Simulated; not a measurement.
**AlAs (model cell, started as CsCl type): phonon inputs changed**

Wanted: the effect of changed and faulty phonon settings on AlAs (model cell, started as CsCl type).

Calculated with an electronic-structure code; DFT PBE, scalar-relativistic, plane waves, PAW; PAW set soft_1.

The structure was built from a prototype and need not be the compound's stable phase.

## Step 1: The starting structure

It takes space group Pm-3m (No. 221, cubic). The conventional cell has a = 3.289 Å, b = 3.289 Å, c = 3.289 Å, α = 90.00°, β = 90.00°, γ = 90.00°. Nearest to Al lie 8 As at 2.85 Å. As has 8 Al at 2.85 Å nearest. Farther neighbours are not listed.

## Step 2: Zone-centre response

The cell comes from relaxations at this level that are not shown. The zone centre comes first: it holds the modes that light can see, as far as symmetry allows. No field response is asked, since the mesh shows no gap.

File input.yaml:

```yaml
crystal:
  lattice:
    - [3.2886624373, 0.0, 0.0]
    - [0.0, 3.2886624373, 0.0]
    - [0.0, 0.0, 3.2886624373]
  atoms:
    - { symbol: Al, position: [0.0, 0.0, 0.0] }
    - { symbol: As, position: [0.5, 0.5, 0.5] }
kpoints:
  mp_grid: { grid: [12, 12, 12] }
hamiltonian:
  xc: pbe
  pseudopotentials: { kind: paw, paw: { folder: soft_1 } }
scf:
  occupations: { method: methfessel_paxton, width: 0.2 }
output:
  eigenvalues: true
phonons:
  method: dfpt
```

On the command line:

```
dft run input.yaml --threads 4 --pin off --max-ram 10240MiB --backend cpu --events-out ev --progress --plain --runs-dir out
```

Numbers of over 12 decimals in the logs are rounded to 6 here.

The log of the run:

```text
Engine: dft, x86_64-unknown-linux-gnu
Pseudopotentials: kind: paw
Pseudopotential: Al, paw, valence charge 3, recommended cutoff 420 eV (normal), soft_1/Al.paw
Pseudopotential: As, paw, valence charge 15, recommended cutoff 420 eV (normal), soft_1/As.paw
Functional definition: PBE
  parameter kappa = 0.804
  parameter beta = 0.066725
  exchange = pbe_x(kappa = kappa, mu = beta*pi^2/3)
  correlation = pbe_c(beta = beta)
Crystal: 2 atoms, lattice volume = 35.568 Å³
Basis set: ecut = 420 eV, 739 PW (Γ), exchange–correlation on 48×48×48 points (8 copies of the dense FFT grid, shifted against one another)
Bands: 13, of which v1, the nominal top of the filled ones, is band 9 counted from 1 (8 counted from 0)
Symmetry: 48 space group operations
k-points: 196 of 1728 (irreducible under 8 space group operations, time reversal used)
Non-local potential: Al, projectors of the file, l = 0: 2, l = 1: 2, l = 2: 1
Non-local potential: As, projectors of the file, l = 0: 2, l = 1: 2, l = 2: 3, l = 3: 1
PAW form: soft (Blöchl's): semilocal exchange-correlation on the pseudo side does not see the compensation charge
PAW one-centre angular grid: Al, 110 points (default); XC on 64 Gauss nodes
PAW one-centre angular grid: As, 590 points (default); XC on 64 Gauss nodes
Initial density: superposition of atomic densities (chi_scale 0.1, normalization cell, long waves kept (reshape's long-wave potential 0.00 eV rms))
Initial wavefunctions: pseudopotential atomic-orbital guess
Functional: x = pbe(κ = 0.804, μ = 0.219515), c = pbe(β = 0.066725)
SCF iter   1: F=—  HF=-5393.396602 eV  |F-HF|=—  |Δ(HF+E_count)|=         —  Δρ=1.84e-2  dr2=1.13e-1  ethr=3.10e-3  ⟨swp⟩=5.1  Hψ=29631  notcnv=0  defer=4
automatic band count: the SCF goes on with 17 bands, as 13 were too few: the levels above may hold too much charge
preconditioner: auto → none  [metal: Δε(μ)=0.062 eV  Ē_g=13.396 eV  σ=0.200 eV  W_gap=0.25  n_scr=6 (ndim 8)  ℏωp=17.6 eV  f_vac=0.000  D(μ)=1.23/eV (n_scr^D=6)  sad-step TF]
SCF iter   2: F=—  HF=-5393.386700 eV  |F-HF|=—  |Δ(HF+E_count)|=   9.90e-3  S|Δr|=    0.00e0  Δρ=1.22e-2  dr2=5.39e-2  ethr=6.27e-4  ⟨swp⟩=1.8  Hψ=5193  notcnv=0  defer=349
SCF iter   3: F=—  HF=-5393.367077 eV  |F-HF|=—  |Δ(HF+E_count)|=   1.96e-2  S|Δr|=    0.00e0  Δρ=1.52e-3  dr2=1.32e-3  ethr=2.99e-4  ⟨swp⟩=2.7  Hψ=4353  notcnv=0  defer=349
SCF iter   4: F=—  HF=-5393.366767 eV  |F-HF|=—  |Δ(HF+E_count)|=   3.10e-4  S|Δr|=    0.00e0  Δρ=5.28e-4  dr2=8.27e-5  ethr=7.36e-6  ⟨swp⟩=2.3  Hψ=3833  notcnv=0  defer=349
SCF iter   5: F=—  HF=-5393.366775 eV  |F-HF|=—  |Δ(HF+E_count)|=   7.96e-6  S|Δr|=    0.00e0  Δρ=1.04e-4  dr2=2.02e-6  ethr=4.60e-7  ⟨swp⟩=2.0  Hψ=4594  notcnv=0  defer=349
SCF iter   6: F=—  HF=-5393.366774 eV  |F-HF|=—  |Δ(HF+E_count)|=   9.75e-7  S|Δr|=    0.00e0  Δρ=3.44e-5  dr2=4.90e-7  ethr=1.12e-8  ⟨swp⟩=2.0  Hψ=4630  notcnv=0  defer=352
SCF iter   7: F=—  HF=-5393.366774 eV  |F-HF|=—  |Δ(HF+E_count)|=   1.36e-7  S|Δr|=    0.00e0  Δρ=3.96e-6  dr2=4.35e-9  ethr=2.72e-9  ⟨swp⟩=2.0  Hψ=4511  notcnv=0  defer=352
SCF iter   8: F=-5393.366774 eV  HF=-5393.366774 eV  |F-HF|=1.82e-12  |Δ(HF+E_count)|=  5.68e-10  S|Δr|=    0.00e0  Δρ=1.56e-7  dr2=5.33e-12  ethr=1.00e-12  ⟨swp⟩=8.6  Hψ=18751  notcnv=0
SCF 1 converged in 8 iterations: F = -5393.366774 eV  dr2 = 5.33e-12
  greatest PAW one-centre occupation: 0.999 electrons in one spin orbital (limit 2), on the As atom at site 1 (counted from 0), in its partial waves of l = 2
DFPT response loops at Γ: preconditioner auto → Kerker (q_TF=auto, 2.436 Å⁻¹) (partly filled bands, converged f_vac=0.000); β = 1.00, the filter's whole step (`scf.mixing.beta` (0.50) is not read by the response loops under this deck's `scf.mixing.preconditioner`; to damp them name `kerker` or `kerker_dos`, under which they read `scf.mixing.beta`, and type it under 1.00, their step now; both keys bind the ground state too); Broyden in place of MSR1
SCF converged after 8 iterations
Stability not checked: this state was not tested for a lower state beside it, because cold or Methfessel-Paxton smearing, or corrected tetrahedra, fill the levels in a way that the test cannot read (fill_not_monotonic; see scf.lower_state_search)
Free energy (F): -5393.366774 eV
Harris-Foulkes:  -5393.366774 eV  (|F-HF|=1.82e-12)
Internal energy: -5393.365349 eV  (E = F + TS)
E sigma→0 (E₀):  -5393.366418 eV
Entropy (-TS):   -0.001425 eV (-0.712 meV/atom)
Fermi energy:    10.069525 eV
--- Per-component energies (eV) ---
  E_band       = -220.822237
  E_kinetic    = 118.864231
  E_local      = -2115.953534  (includes V_loc(G=0)·N_el)
  E_nonlocal   = -383.100891
  E_hartree    = 1189.008197
  E_xc         = -107.921322
  E_vxc        = -102.751989  (∫ρ·V_xc dr)
  E_paw        = -2482.724523  (= ΣΔE_a)
  E_vpaw       = -115.896550  (= ΣTr[D̂ρ^β])
  E_aug_tail   = -0.000014  (compensation charges beyond the density's cutoff)
  E_ewald      = -1611.537493
  E_smearing   = -0.001425  (= −TS)
  E_closure    = -0.000000  (closes the sum)
  Σ components = -5393.366774   (vs F -5393.366774, Δ=0.00e0)
--- Band table (eV; the first three rows and the last of 196) ---
  k-point 0: bands = [... 5 lower, -3.7836, 9.2892, 9.2892, 9.2892, 9.4619, 13.4018, 13.4018, 20.5074, ... 4 higher]
  k-point 1: bands = [... 5 lower, -3.7009, 7.8698, 9.3663, 9.3663, 10.3325, 13.4948, 14.1909, 19.9259, ... 4 higher]
  k-point 2: bands = [... 5 lower, -3.4570, 6.2069, 9.5925, 9.5925, 10.8792, 13.7738, 15.9629, 18.7072, ... 4 higher]
  k-point 195: bands = [... 5 lower, 1.2469, 6.6055, 6.6055, 6.6055, 9.3300, 9.3300, 9.3300, 9.9330, ... 4 higher]
--- Phonons (Γ-DFPT): 2 representative perturbations + reference, on 196 of 1728 k-points (Σ response iterations 6) ---
  k mesh reduced under 8 symmetry operations, with k and −k counted as one. Each operation leaves every solved perturbation unchanged. A smaller set is not used because it would not reduce the number of displacements times k-points to solve
  ASR residual: 5.849e-5 → 0.000e0 eV/Å²; symmetrization residual: 2.363e-6 eV/Å²
  ASR residual per site (eV/Å²): 1.00e-5 5.85e-5
  Γ frequencies (cm⁻¹): 0.00 0.00 0.00 121.07 121.07 121.07
  non-analytic LO–TO correction: not included (Born effective charges unavailable; polar crystals: no LO–TO splitting at Γ)
```

The job ended after 5.4 s (4 threads of Intel Xeon Platinum 8488C (Sapphire Rapids), shared host; peak memory 0.63 GiB).

In the SCF lines HF is the Harris–Foulkes energy and dr2 the Hartree energy of the density residual, in eV; the loop may stop once dr2 is under the threshold and the program's other checks hold. Hψ counts applications of the Hamiltonian.

Numbers from this step:

```yaml
volume_per_atom: 17.78 Å³
gap_on_the_k_mesh: 0 eV
sum_rule_residual_before_enforcement: 5.85e-5 eV/Å²
point_group: m-3m
highest_optical_mode_at_the_zone_centre_no_lo_to_term: 121.1 cm⁻¹
lowest_optical_zone_centre_mode: 121.1 cm⁻¹
```

Patterns of degenerate modes are one choice out of their space. The modes at Γ (shares of kinetic energy by element, %):

| mode | frequency (cm⁻¹) | symmetry | Al % | As % |
| --- | --- | --- | --- | --- |
| 1 | 0.0 | acoustic | 26 | 74 |
| 2 | 0.0 | acoustic | 26 | 74 |
| 3 | 0.0 | acoustic | 26 | 74 |
| 4 | 121.1 | T1u | 74 | 26 |
| 5 | 121.1 | T1u | 74 | 26 |
| 6 | 121.1 | T1u | 74 | 26 |

Displacements in mode 4 (121.1 cm⁻¹), the largest set to 1:
```
Al1  1.00  0.00  0.00
As2 -0.36  0.00  0.00
```

Before it was imposed, the acoustic sum rule was missed by 5.8e-5 eV/Å². Small misses are needed for a sound result but don't prove that mesh and cutoff are converged. The lowest optical mode is real, 121 cm⁻¹.

## Step 3: The dispersion

Stability and thermal properties need the whole zone. Linear response on a 4×4×4 q mesh gives force constants as far as a supercell of that size would.

Edit input.yaml of step 2 so:

```diff
@@ -19 +19,8 @@
   method: dfpt
+  qmesh: [4, 4, 4]
+  temperatures: { t_max: 1000, t_step: 50 }
+  qpath:
+    path:
+      - [[0.0, 0.0, 0.0], [0.0, 0.5, 0.0], [0.5, 0.5, 0.0], [0.0, 0.0, 0.0], [0.5, 0.5, 0.5], [0.0, 0.5, 0.0]]
+      - [[0.5, 0.5, 0.5], [0.5, 0.5, 0.0]]
+    npoints: 10
```

The log of the run:

```text
[...]
Crystal: 2 atoms, lattice volume = 35.568 Å³
Basis set: ecut = 420 eV, 739 PW (Γ), exchange–correlation on 48×48×48 points (8 copies of the dense FFT grid, shifted against one another)
Bands: 13, of which v1, the nominal top of the filled ones, is band 9 counted from 1 (8 counted from 0)
Symmetry: 48 space group operations
k-points: 84 of 1728
[...]
SCF iter   1: F=—  HF=-5393.396591 eV  |F-HF|=—  |Δ(HF+E_count)|=         —  Δρ=1.84e-2  dr2=1.13e-1  ethr=3.10e-3  ⟨swp⟩=5.1  Hψ=12709  notcnv=0  defer=1
[...]
SCF iter   8: F=-5393.366774 eV  HF=-5393.366774 eV  |F-HF|=9.09e-13  |Δ(HF+E_count)|=  5.23e-10  S|Δr|=    0.00e0  Δρ=1.75e-7  dr2=6.16e-12  ethr=1.00e-12  ⟨swp⟩=8.5  Hψ=8086  notcnv=0
SCF 1 converged in 8 iterations: F = -5393.366774 eV  dr2 = 6.16e-12
[...]
iter 1 solved again at ethr=4.64e-8 eV; its pass at ethr=3.10e-3 eV (dr2=8.36e-6 eV) is discarded
SCF iter   1: F=—  HF=-5393.366774 eV  |F-HF|=—  |Δ(HF+E_count)|=         —  Δρ=2.95e-7  dr2=1.54e-11  ethr=4.64e-8  ⟨swp⟩=3.0  Hψ=8750  notcnv=0
eigensolver tolerance schedule: the retry pair's looser diagonalisation over-reported the residual by 541816.47 of it (diagonalisation noise at an unbounded share of the residual, at the tolerance the schedule requests for it); recorded, not acted on — ethr = c·dr2/N_el stays at c = 1.0e-1
[...]
SCF iter   2: F=—  HF=-5393.366774 eV  |F-HF|=—  |Δ(HF+E_count)|=   8.62e-8  S|Δr|=    0.00e0  Δρ=2.16e-7  dr2=2.78e-11  ethr=1.00e-12  ⟨swp⟩=2.9  Hψ=2201  notcnv=0
SCF iter   3: F=-5393.366774 eV  HF=-5393.366774 eV  |F-HF|=1.82e-12  |Δ(HF+E_count)|=  7.28e-12  S|Δr|=    0.00e0  Δρ=1.13e-7  dr2=5.86e-12  ethr=1.00e-12  ⟨swp⟩=2.0  Hψ=3117  notcnv=0
SCF 2 converged in 3 iterations: F = -5393.366774 eV  dr2 = 5.86e-12
phonons: the bands overlap, so this run is a metal and interpolates without the dipole-dipole term. If the crystal is really an insulator or semiconductor, its LO-TO splitting is missing
NSCF: frozen V_eff on 84 k-points
[...]
DFPT response loops at q = (0, 0, 0) (fractional): preconditioner auto → Kerker (q_TF=auto, 2.436 Å⁻¹) (partly filled bands, converged f_vac=0.000); β = 1.00, the filter's whole step (`scf.mixing.beta` (0.50) is not read by the response loops under this deck's `scf.mixing.preconditioner`; to damp them name `kerker` or `kerker_dos`, under which they read `scf.mixing.beta`, and type it under 1.00, their step now; both keys bind the ground state too); Broyden in place of MSR1
[...]
SCF converged after 8 iterations
[...]
Free energy (F): -5393.366774 eV
[...]
Internal energy: -5393.365349 eV  (E = F + TS)
E sigma→0 (E₀):  -5393.366418 eV
Entropy (-TS):   -0.001425 eV (-0.712 meV/atom)
Fermi energy:    10.069525 eV
[...]
--- Band table (eV; the first three rows and the last of 84) ---
  k-point 0: bands = [... 5 lower, -3.7836, 9.2892, 9.2892, 9.2892, 9.4619, 13.4018, 13.4018, 20.5074, ... 4 higher]
  k-point 1: bands = [... 5 lower, -3.7009, 7.8698, 9.3663, 9.3663, 10.3325, 13.4948, 14.1909, 19.9259, ... 4 higher]
  k-point 2: bands = [... 5 lower, -3.4570, 6.2069, 9.5925, 9.5925, 10.8792, 13.7738, 15.9629, 18.7072, ... 4 higher]
  k-point 83: bands = [... 5 lower, 1.2469, 6.6055, 6.6055, 6.6055, 9.3300, 9.3300, 9.3300, 9.9330, ... 4 higher]
--- Phonons (Γ-DFPT): 2 representative perturbations + reference (Σ response iterations 6) ---
  ASR residual: 7.461e-5 → 0.000e0 eV/Å²; symmetrization residual: 2.512e-6 eV/Å²
  ASR residual per site (eV/Å²): 1.34e-5 7.46e-5
  Γ frequencies (cm⁻¹): 0.00 0.00 0.00 121.07 121.07 121.07
--- Phonons (arbitrary-q DFPT): 10 irreducible q on the 4×4×4 mesh ---
  q = [0.0000, 0.0000, 0.0000] (star 1, of the zone-centre solve; hermiticity 4.70e-6, symmetrization 4.77e-11): -0.00 -0.00 -0.00 121.07 121.07 121.07
  q = [0.0000, 0.0000, 0.2500] (star 6, 4 solved perturbations in 1848 linear systems a pass and spin channel, the states on 588 of 1728 k-point pairs; hermiticity 3.03e-6, symmetrization 6.13e-12): -24.73 -24.73 79.07 110.33 110.33 132.02
[...]
q = [0.0000, 0.2500, -0.5000] (star 12, 6 solved perturbations on 588 of 1728 k-point pairs; hermiticity 6.69e-7, symmetrization 1.46e-13): -118.30 -52.89 77.04 86.30 142.74 163.82
[...]
sum rule: each row above includes the acoustic sum rule's correction from the zone centre's row sums; it moved no ω² by more than (0.52 cm⁻¹)²
  mesh force constants: q→R imaginary residual 3.25e-18; ASR residual 7.461e-5 → 0.000e0 eV/Å²; symmetrization residual 1.332e-15 eV/Å²
  interpolated dispersion: 62 rows × 6 modes
  density of states and harmonic sums: on the 20×20×20 q-mesh, interpolated from the force constants of a 4×4×4 supercell (no non-analytic term)
  largest difference from the sums on the solved wave vectors: F 2.54e-3 eV, S 6.10e-6 and C_V 3.55e-6 eV/K
  zero-point energy: 0.031417 eV/cell   skipped modes (ω ≤ 0): 354, of them read as no rigid motion or as one in doubt: 351 (1.302e0 modes/cell left out, lowest -159.40 cm⁻¹)   left out of the sums: 2.17e-1 of the cell's modes: C_V's classical limit lies that fraction below 3 k_B per atom; for a crystal, a wire or a layer, F and S can be off by more, and a phonons.interpolated_qmesh denser along its periods is the remedy for the sampling
```

Run time: 2 min. Hardware: 4 threads; peak memory 1.5 GiB; 7.6 min of CPU time.

Numbers from this step:

| Quantity | Value |
| --- | --- |
| sum-rule residual before enforcement | 7.46e-5 eV/Å² |
| lowest frequency on the path | -159.4 cm⁻¹ |
| highest frequency on the path or at a solved wavevector | 186.8 cm⁻¹ |
| lowest mode on the q mesh (acoustic modes at Γ apart) | -159.4 cm⁻¹ |

Frequencies (cm⁻¹) solved at each irreducible wavevector; negative means imaginary. Frequencies by wavevector, by row:

| q in reciprocal lattice units | star | mode 1 | mode 2 | mode 3 | mode 4 | mode 5 | mode 6 |
| --- | --- | --- | --- | --- | --- | --- | --- |
| 0 0 0 | 1 | 0 | 0 | 0 | 121.1 | 121.1 | 121.1 |
| 0 0 0.25 | 6 | -24.7 | -24.7 | 79.1 | 110.3 | 110.3 | 132 |
| 0 0 -0.5 | 3 | -66.4 | -66.4 | 102 | 118.1 | 118.1 | 159.4 |
| 0 0.25 0.25 | 12 | -25.7 | 19.8 | 42 | 103.3 | 142.4 | 152.6 |
| 0 0.25 -0.5 | 12 | -118.3 | -52.9 | 77 | 86.3 | 142.7 | 163.8 |
| 0 -0.5 -0.5 | 3 | -159.4 | 38.6 | 64.6 | 64.6 | 158.7 | 158.7 |
| 0.25 0.25 0.25 | 8 | -119 | 31.9 | 31.9 | 129.6 | 129.6 | 145 |
| 0.25 0.25 -0.5 | 12 | -75.5 | 42.4 | 66.7 | 133.1 | 148.8 | 172.4 |
| 0.25 -0.5 -0.5 | 6 | -84.4 | 80.6 | 80.6 | 127.1 | 156.6 | 156.6 |
| -0.5 -0.5 -0.5 | 1 | 121.8 | 121.8 | 121.8 | 186.8 | 186.8 | 186.8 |

Symmetry leaves 10 wavevectors to solve. The lowest mode among them, the acoustic zeros apart, lies at q = (0, -0.5, -0.5) and is imaginary, 159.4i cm⁻¹, so the energy falls along it.

## Step 4: Test: a supercell key

The change under test: a supercell key. Against the base run the input also has no q mesh and a cap on SCF iterations.

This step: DFT PBE, scalar-relativistic, plane waves, PAW.

input.yaml, the sections that differ from step 3:

```yaml
scf:
  occupations: { method: methfessel_paxton, width: 0.2 }
  max_iter: 60
phonons:
  method: dfpt
  supercell: [2, 2, 2]
# crystal, kpoints, hamiltonian, output: as in step 3
```

The log of the run:

```text
Error: invalid value for `phonons.supercell`: set with method: dfpt — a finite-displacement knob: the key is read under method: fd alone, which displaces atoms in that supercell; dfpt displaces nothing. How far the force constants reach is set under fd by supercell's repeats or qmesh's divisions, and under dfpt by the divisions of qmesh, the mesh of wave vectors that it solves, the costly one; without qmesh dfpt forms no density of states and no thermodynamic sums. Remove supercell
```

Elapsed: 0.03 s, on 4 threads; peak memory 0.042 GiB.

The program refused the input before any cycle.

The program's message: “Error: invalid value for `phonons.supercell`: set with method: dfpt — a finite-displacement knob: the key is read under method: fd alone, which displaces atoms in that supercell; dfpt displaces nothin …”

The fault put into the input: a supercell asked of linear response.

(Continued in part 2 of 2.)

[Logs are printed without paths, hosts, clocks, repeated set-up lines and the standing remarks that a program may print on its own settings, such as how far it seeks lower states.]

[Hosts, paths, dates, database ids (printed as entryN), source tags and the programs' standing remarks are cut or masked in the printed files.]
